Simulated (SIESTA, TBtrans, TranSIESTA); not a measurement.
# Transport through 1 layer of CaO(001) between Ta(100) leads, first of a series, part 5 of 5

How does the conductance change along a series of junctions, the first being 1 layer of CaO(001) between Ta(100) leads? The current runs along the third cell vector; the first and last atoms are layers of the leads.

SIESTA 5.4.2, TranSIESTA 5.4.2 and TBtrans 5.4.2; PBEsol, numerical atomic orbitals (DZP), PseudoDojo norm-conserving files converted to PSML; Green functions with half-infinite leads (the session's first sound run).

So far, conductance (G₀): step 4 (transmission at zero bias, 15 atoms, case layers 1) 0.544; step 8 (19 atoms, case layers 3) 0.00688; step 10 (20 atoms, case layers 4) 0.00135; step 12 (23 atoms, case layers 5) 9.1e-4; step 14 (24 atoms, case layers 6) 1.6e-4.

**15. The junction at zero bias, 27 atoms, case layers 7**

This step: PBEsol, numerical atomic orbitals (DZP), PseudoDojo norm-conserving files converted to PSML; open system by non-equilibrium Green functions (TranSIESTA 5.4.2).

System of this step: 7 layers of CaO(001) between Ta(100) leads. The cell holds 27 atoms: 13 Ta, 7 O and 7 Ca. Cell: a = 3.320 Å, b = 3.320 Å, c = 38.960 Å, α = 90.0°, β = 90.0°, γ = 90.0°. Regions: left electrode layer, 4 atoms (4 Ta); scattering region, 19 atoms (5 Ta, 7 O and 7 Ca); right electrode layer, 4 atoms (4 Ta). The structure's axis is c.

Changed here: layers 7.

Contents of DEV.fdf:

```
SystemLabel DEV
NumberOfAtoms 27
NumberOfSpecies 3
%block ChemicalSpeciesLabel
  1 73 Ta
  2 8 O
  3 20 Ca
%endblock ChemicalSpeciesLabel
LatticeConstant 1.0 Ang
%block LatticeVectors
  3.320000 0.000000 0.000000
  0.000000 3.320000 0.000000
  0.000000 0.000000 38.960000
%endblock LatticeVectors
AtomicCoordinatesFormat Ang
%block AtomicCoordinatesAndAtomicSpecies
  0.000000 0.000000 0.830000 1
  1.660000 1.660000 2.490000 1
  0.000000 0.000000 4.150000 1
  1.660000 1.660000 5.810000 1
  0.000000 0.000000 7.470000 1
  1.660000 1.660000 9.130000 1
  1.660000 1.660000 11.330000 2
  0.000000 0.000000 11.330000 3
  0.000000 0.000000 13.770000 2
  1.660000 1.660000 13.770000 3
  1.660000 1.660000 16.210000 2
  0.000000 0.000000 16.210000 3
  0.000000 0.000000 18.650000 2
  1.660000 1.660000 18.650000 3
  1.660000 1.660000 21.090000 2
  0.000000 0.000000 21.090000 3
  0.000000 0.000000 23.530000 2
  1.660000 1.660000 23.530000 3
  1.660000 1.660000 25.970000 2
  0.000000 0.000000 25.970000 3
  1.660000 1.660000 28.170000 1
  0.000000 0.000000 29.830000 1
  1.660000 1.660000 31.490000 1
  0.000000 0.000000 33.150000 1
  1.660000 1.660000 34.810000 1
  0.000000 0.000000 36.470000 1
  1.660000 1.660000 38.130000 1
%endblock AtomicCoordinatesAndAtomicSpecies
XC.Functional GGA
XC.Authors PBEsol
PAO.BasisSize DZP
PAO.EnergyShift 0.01 Ry
PAO.SplitNorm 0.15
Mesh.Cutoff 300 Ry
ElectronicTemperature 300 K
Spin non-polarized
MaxSCFIterations 200
SCF.MustConverge true
SCF.DM.Tolerance 0.002
SCF.H.Tolerance 0.03 eV
TS.SCF.DM.Tolerance 0.0001
TS.SCF.H.Tolerance 2.205e-04 Ry
SCF.Mixer.Method Pulay
SCF.Mixer.Weight 0.05
SCF.Mixer.History 10
WriteMullikenPop 1
%block kgrid.MonkhorstPack
  8 0 0 0.0
  0 8 0 0.0
  0 0 2 0.0
%endblock kgrid.MonkhorstPack
%block TS.Elecs
  Left
  Right
%endblock TS.Elecs
%block TS.Elec.Left
  HS ELEC.TSHS
  DM-init bulk
  chemical-potential Left
  semi-inf-direction -A3
  electrode-position 1
  bulk true
  Eta 0.0001 eV
  Out-of-core true
  tbt.Out-of-core false
%endblock TS.Elec.Left
%block TS.Elec.Right
  HS ELEC.TSHS
  DM-init bulk
  chemical-potential Right
  semi-inf-direction +A3
  electrode-position end -1
  bulk true
  Eta 0.0001 eV
  Out-of-core true
  tbt.Out-of-core false
%endblock TS.Elec.Right
%block TS.ChemPots
  Left
  Right
%endblock TS.ChemPots
%block TS.ChemPot.Left
  mu V/2
  contour.eq
    begin
      C-Left
      T-Left
    end
%endblock TS.ChemPot.Left
%block TS.Contour.C-Left
  part circle
  from -90.0 eV + V/2 to -10 kT + V/2
  points 40
  method g-legendre
%endblock TS.Contour.C-Left
%block TS.Contour.T-Left
  part tail
  from prev to inf
  points 10
  method g-fermi
%endblock TS.Contour.T-Left
%block TS.ChemPot.Right
  mu -V/2
  contour.eq
    begin
      C-Right
      T-Right
    end
%endblock TS.ChemPot.Right
%block TS.Contour.C-Right
  part circle
  from -90.0 eV - V/2 to -10 kT - V/2
  points 40
  method g-legendre
%endblock TS.Contour.C-Right
%block TS.Contour.T-Right
  part tail
  from prev to inf
  points 10
  method g-fermi
%endblock TS.Contour.T-Right
TS.Elecs.Neglect.Principal true
TS.Contours.Eq.Pole 2.5 eV
%block TS.Contours.nEq
  neq
%endblock TS.Contours.nEq
%block TS.Contour.nEq.neq
  part line
  from -|V|/2 - 5 kT to |V|/2 + 5 kT
  delta 0.02 eV
  method mid-rule
%endblock TS.Contour.nEq.neq
Diag.ParallelOverK true
SaveElectrostaticPotential true
DM.UseSaveDM true
SolutionMethod transiesta
TS.Voltage 0 eV
TS.SCF.dQ.Converge false
TS.Contours.nEq.Eta 0.005 eV
```

On the command line:

```
$ OMP_NUM_THREADS=1 mpirun -n 4 siesta DEV.fdf > s6.scf0.out
```

Log:

```text
[...]
initatomlists: Number of atoms, orbitals, and projectors:     27   401   633
siesta: k-grid: Number of k-points = 77
ts: Voltage                                         =    0.0000 Volts
Attempting to read DM, EDM from TSDE file... Failed...
Attempting to read DM from file... Failed...
InitMesh: MESH = 36 x 36 x 432 = 559872
[...]
iscf     Eharris(eV)        E_KS(eV)     FreeEng(eV)     dDmax    Ef(eV) dHmax(eV)
[...]
ts-scf:  103   -38197.072847   -38197.105987   -38197.105987  0.000625 -3.775677  0.006162
[...]
ts-scf:  105   -38197.122253   -38197.115587   -38197.115587  0.000276 -3.775677  0.006353
ts-q:   175.026    50.008     1.988    50.008     1.978  0.144E-03
ts-scf:  106   -38197.107652   -38197.111626   -38197.111626  0.000097 -3.775677  0.002374
[...]
SCF Convergence by DM+H criterion
max |DM_out - DM_in|         :     0.0000970949
max |H_out - H_in|      (eV) :     0.0023740506
     Q(TS) - Q(dev)          :     0.0001439723
SCF cycle converged after 106 iterations
Total charge                  [Q]  :    281.00014
Excess charge                [dQ]  :  1.43972E-04
siesta:         Total =  -33518.335801
siesta:         Fermi =      -3.775677
Job completed
```

Wall time 19 min (4 MPI ranks of Arm Neoverse V1, shared host); peak memory 1.3 GiB.

The open region is not held to a fixed charge; it ends 1.4e-4 electron over neutrality, which is small. The largest force on an atom between the electrode layers and over 3 Å from them is 2.6 eV/Å, so this geometry lies well off its minimum at this level.

**16. T(E) at 0 V, 27 atoms, case layers 7**

This step: PBEsol, numerical atomic orbitals (DZP), PseudoDojo norm-conserving files converted to PSML; open system by non-equilibrium Green functions (TBtrans 5.4.2).

Contents of TBT.fdf:

```
TS.Voltage 0 eV
%block TBT.k
  16 0 0 0.0
  0 16 0 0.0
  0 0 1 0.0
%endblock TBT.k
%block TBT.Contour.line
  from -1.02 eV to 1.02 eV
  delta 0.04 eV
  method mid-rule
%endblock TBT.Contour.line
TBT.T.Bulk true
TBT.DOS.Gf true
TBT.T.Eig 0
TBT.Elecs.Eta 0.0001 eV
%include DEV.fdf
```

On the command line:

```
$ OMP_NUM_THREADS=1 mpirun -n 4 tbtrans TBT.fdf > s6.tbt0.out
```

Log:

```text
[set-up: chosen lines alone; mixer, timer, moment and ruler lines and repeats of a warning are left out throughout]
                           *  WELCOME TO TBtrans  *
reinit: Reading from file TBT.fdf
reinit: System Label: DEV
tbt: Number of transport k-points = 130
tbt: Electronic temperature (reference)             =  300.0000 K
tbt: No applied bias
tbt:           >> Electrodes <<
tbt: >> Left
tbt:   Chemical shift                               =    0.000000 eV
tbt:   Electronic temperature                       =  300.000000 K
[...]
tbt:   Chemical shift                               =    0.000000 eV
tbt:   Electronic temperature                       =  300.000000 K
tbt:   Electrode self-energy imaginary Eta          =  0.1000E-03 eV
ts:              >> TBtrans contour <<
 Left principal cell is perfect!
 Right principal cell is perfect!
Region (19): [A]-device
  [ 5 -- 23 ]
  [ 1 -- 4 ]
  [ 24 -- 27 ]
  [ 20 -- 23 ]
Region (4): [TRI] device region
tbt: [memory] sum of electrode and sparse: 11.696 MB
tbt: Estimated file size of DEV.TBT.nc: 10.228 MB
[...]
Currents (ensure entire Fermi function window):
Left -> Right, V [V] / I [A]:  0.00000     V /  0.00000     A
Left -> Right, V [V] / P [W]:  0.00000     V /  0.00000     W
```

Wall time 1.7 min (4 MPI ranks); peak memory 0.22 GiB.

One spin. The transmission by energy, zero at the Fermi level:

energy (eV), log10 transmission and a bar from the least value:
```
   -1.000       -6.1 #
   -0.920       -6.2 #
   -0.880       -6.2 
   -0.800       -6.3 
   -0.720       -6.2 
   -0.640       -6.1 #
   -0.600       -6.1 #
   -0.520       -6.1 #
   -0.440       -5.2 #######
   -0.360       -5.8 ###
   -0.320       -5.8 ###
   -0.240       -5.7 ####
   -0.160       -5.4 #####
   -0.120       -5.1 #######
   -0.040       -5.2 #######
    0.000       -4.8 #########
    0.040       -4.2 #############
    0.120       -3.9 ###############
    0.160       -3.8 ################
    0.240       -3.0 #####################
    0.320       -2.3 #########################
    0.360       -1.7 #############################
    0.400       -1.6 ##############################
    0.440       -2.4 #########################
    0.520       -2.1 ###########################
    0.560       -1.9 ############################
    0.600       -2.4 #########################
    0.640       -2.6 ########################
    0.720       -2.9 #####################
    0.800       -2.9 #####################
    0.880       -1.6 ##############################
    0.920       -1.7 #############################
    1.000       -1.8 #############################
```

The conductance is 4.3e-5 G0, 7.9e-5 times that of the case layers 1. That is a thermal mean; T at the Fermi level itself gives 1.6e-5 G0, and T(E) is not smooth near it. Per area that is a resistance of 33.0 Ω µm².

**17. Comparing the runs**

Results by setting:

```csv
case,conductance (G₀)
layers 1,0.5436
layers 2,0.06077
layers 3,0.006876
layers 4,0.001355
layers 5,9.11e-4
layers 6,1.58e-4
layers 7,4.31e-5
```

The runs together. Table of transmission by energy, zero at the Fermi level:

```csv
energy (eV),layers 1,layers 2,layers 3,layers 5,layers 6,layers 7
-1.000,0.246,0.0173,0.00323,8.0e-5,8.7e-6,8.2e-7
-0.920,0.274,0.0135,4.6e-4,9.7e-6,3.4e-6,6.9e-7
-0.800,0.303,0.0134,4.8e-4,8.5e-6,2.4e-6,5.5e-7
-0.680,0.308,0.0146,6.4e-4,1.6e-5,3.1e-6,7.1e-7
-0.600,0.316,0.0175,6.2e-4,2.0e-5,2.5e-4,7.6e-7
-0.520,0.366,0.0233,6.9e-4,1.7e-5,3.1e-6,7.6e-7
-0.400,0.452,0.0229,0.00225,6.6e-5,1.3e-5,2.2e-6
-0.280,0.492,0.0224,0.00152,6.1e-5,1.2e-5,2.6e-6
-0.200,0.553,0.0215,0.00117,5.4e-5,1.2e-5,2.8e-6
-0.160,0.578,0.0225,0.00116,6.0e-5,1.4e-5,3.7e-6
-0.120,0.557,0.0228,0.00114,6.9e-5,2.2e-5,7.3e-6
0.000,0.546,0.0506,0.00199,2.0e-4,5.0e-5,1.6e-5
0.040,0.559,0.108,0.0189,0.00160,2.1e-4,6.3e-5
0.120,0.549,0.102,0.00294,0.00152,4.3e-4,1.2e-4
0.200,0.485,0.117,0.0107,0.00108,7.7e-4,3.1e-4
0.280,0.507,0.169,0.00602,0.00688,0.00481,0.00417
0.400,0.438,0.0689,0.0103,0.0251,0.0222,0.0243
0.520,0.355,0.0654,0.0452,0.00235,0.00144,0.00864
0.600,0.302,0.0682,0.0299,0.00263,0.00243,0.00418
0.680,0.271,0.0364,0.00959,0.00143,0.0100,0.00334
0.800,0.312,0.0179,0.0153,0.00261,0.00243,0.00115
0.840,0.316,0.0255,0.0200,0.0159,0.0332,0.0169
0.920,0.302,0.0559,0.0372,0.0258,0.0330,0.0194
1.000,0.299,0.0575,0.0483,0.0282,0.0363,0.0162
```

**18. The series**

This step: conductance over a series of junctions (SIESTA post-processed).

The members are gathered to read the trend.

Table of conductance by layers:

```csv
layers,"conductance (G0 = 2e²/h, a cell)"
1.00,0.544
2.00,0.0608
3.00,0.00688
4.00,0.00135
5.00,9.1e-4
6.00,1.6e-4
7.00,4.3e-5
```

**19. Results**

- conductance, layers 1: 0.544 G₀
- conductance, layers 7: 4.3e-5 G₀

What this shows: The conductance goes from 0.544 to 4.3e-5 G0 as the number of layers goes from 1 to 7, falling at every step. Narrow spikes of T(E) on this mesh rule some members, so no decay constant is fitted. In the case layers 1 the junction passes 21 % of what the lead's channels allow. The geometry stands as built, unrelaxed; at zero bias the first case bears forces up to 2.0 eV/Å on atoms away from the electrode layers. In the case layers 5 T(E) doesn't run one way near the Fermi level; it lies from 9.0e-5 to 0.0068 within 0.08 eV. The transverse mesh and the energy step were not refined, so the conductance is not shown to be converged. TranSIESTA warns that the electrodes have fewer than the 20 k-points along the current that it recommends. The film is strained to the lead's lattice, with one termination and registry. Spin-orbit coupling is left out. Of the session's 23 records, 7 are not shown: repeated electrode runs and relaxations, cycles of the same form as earlier ones, some side tests of settings, or summaries that rest on unsound runs.

[Logs are printed without paths, hosts, clocks, repeated set-up lines and the standing remarks that a program may print on its own settings, such as how far it seeks lower states.]

[Hosts, paths, dates, database ids (printed as entryN), source tags and the programs' standing remarks are cut or masked in the printed files.]

[The hand estimate by Mott's formula is printed only where it lies within 25 % of the full integral.]
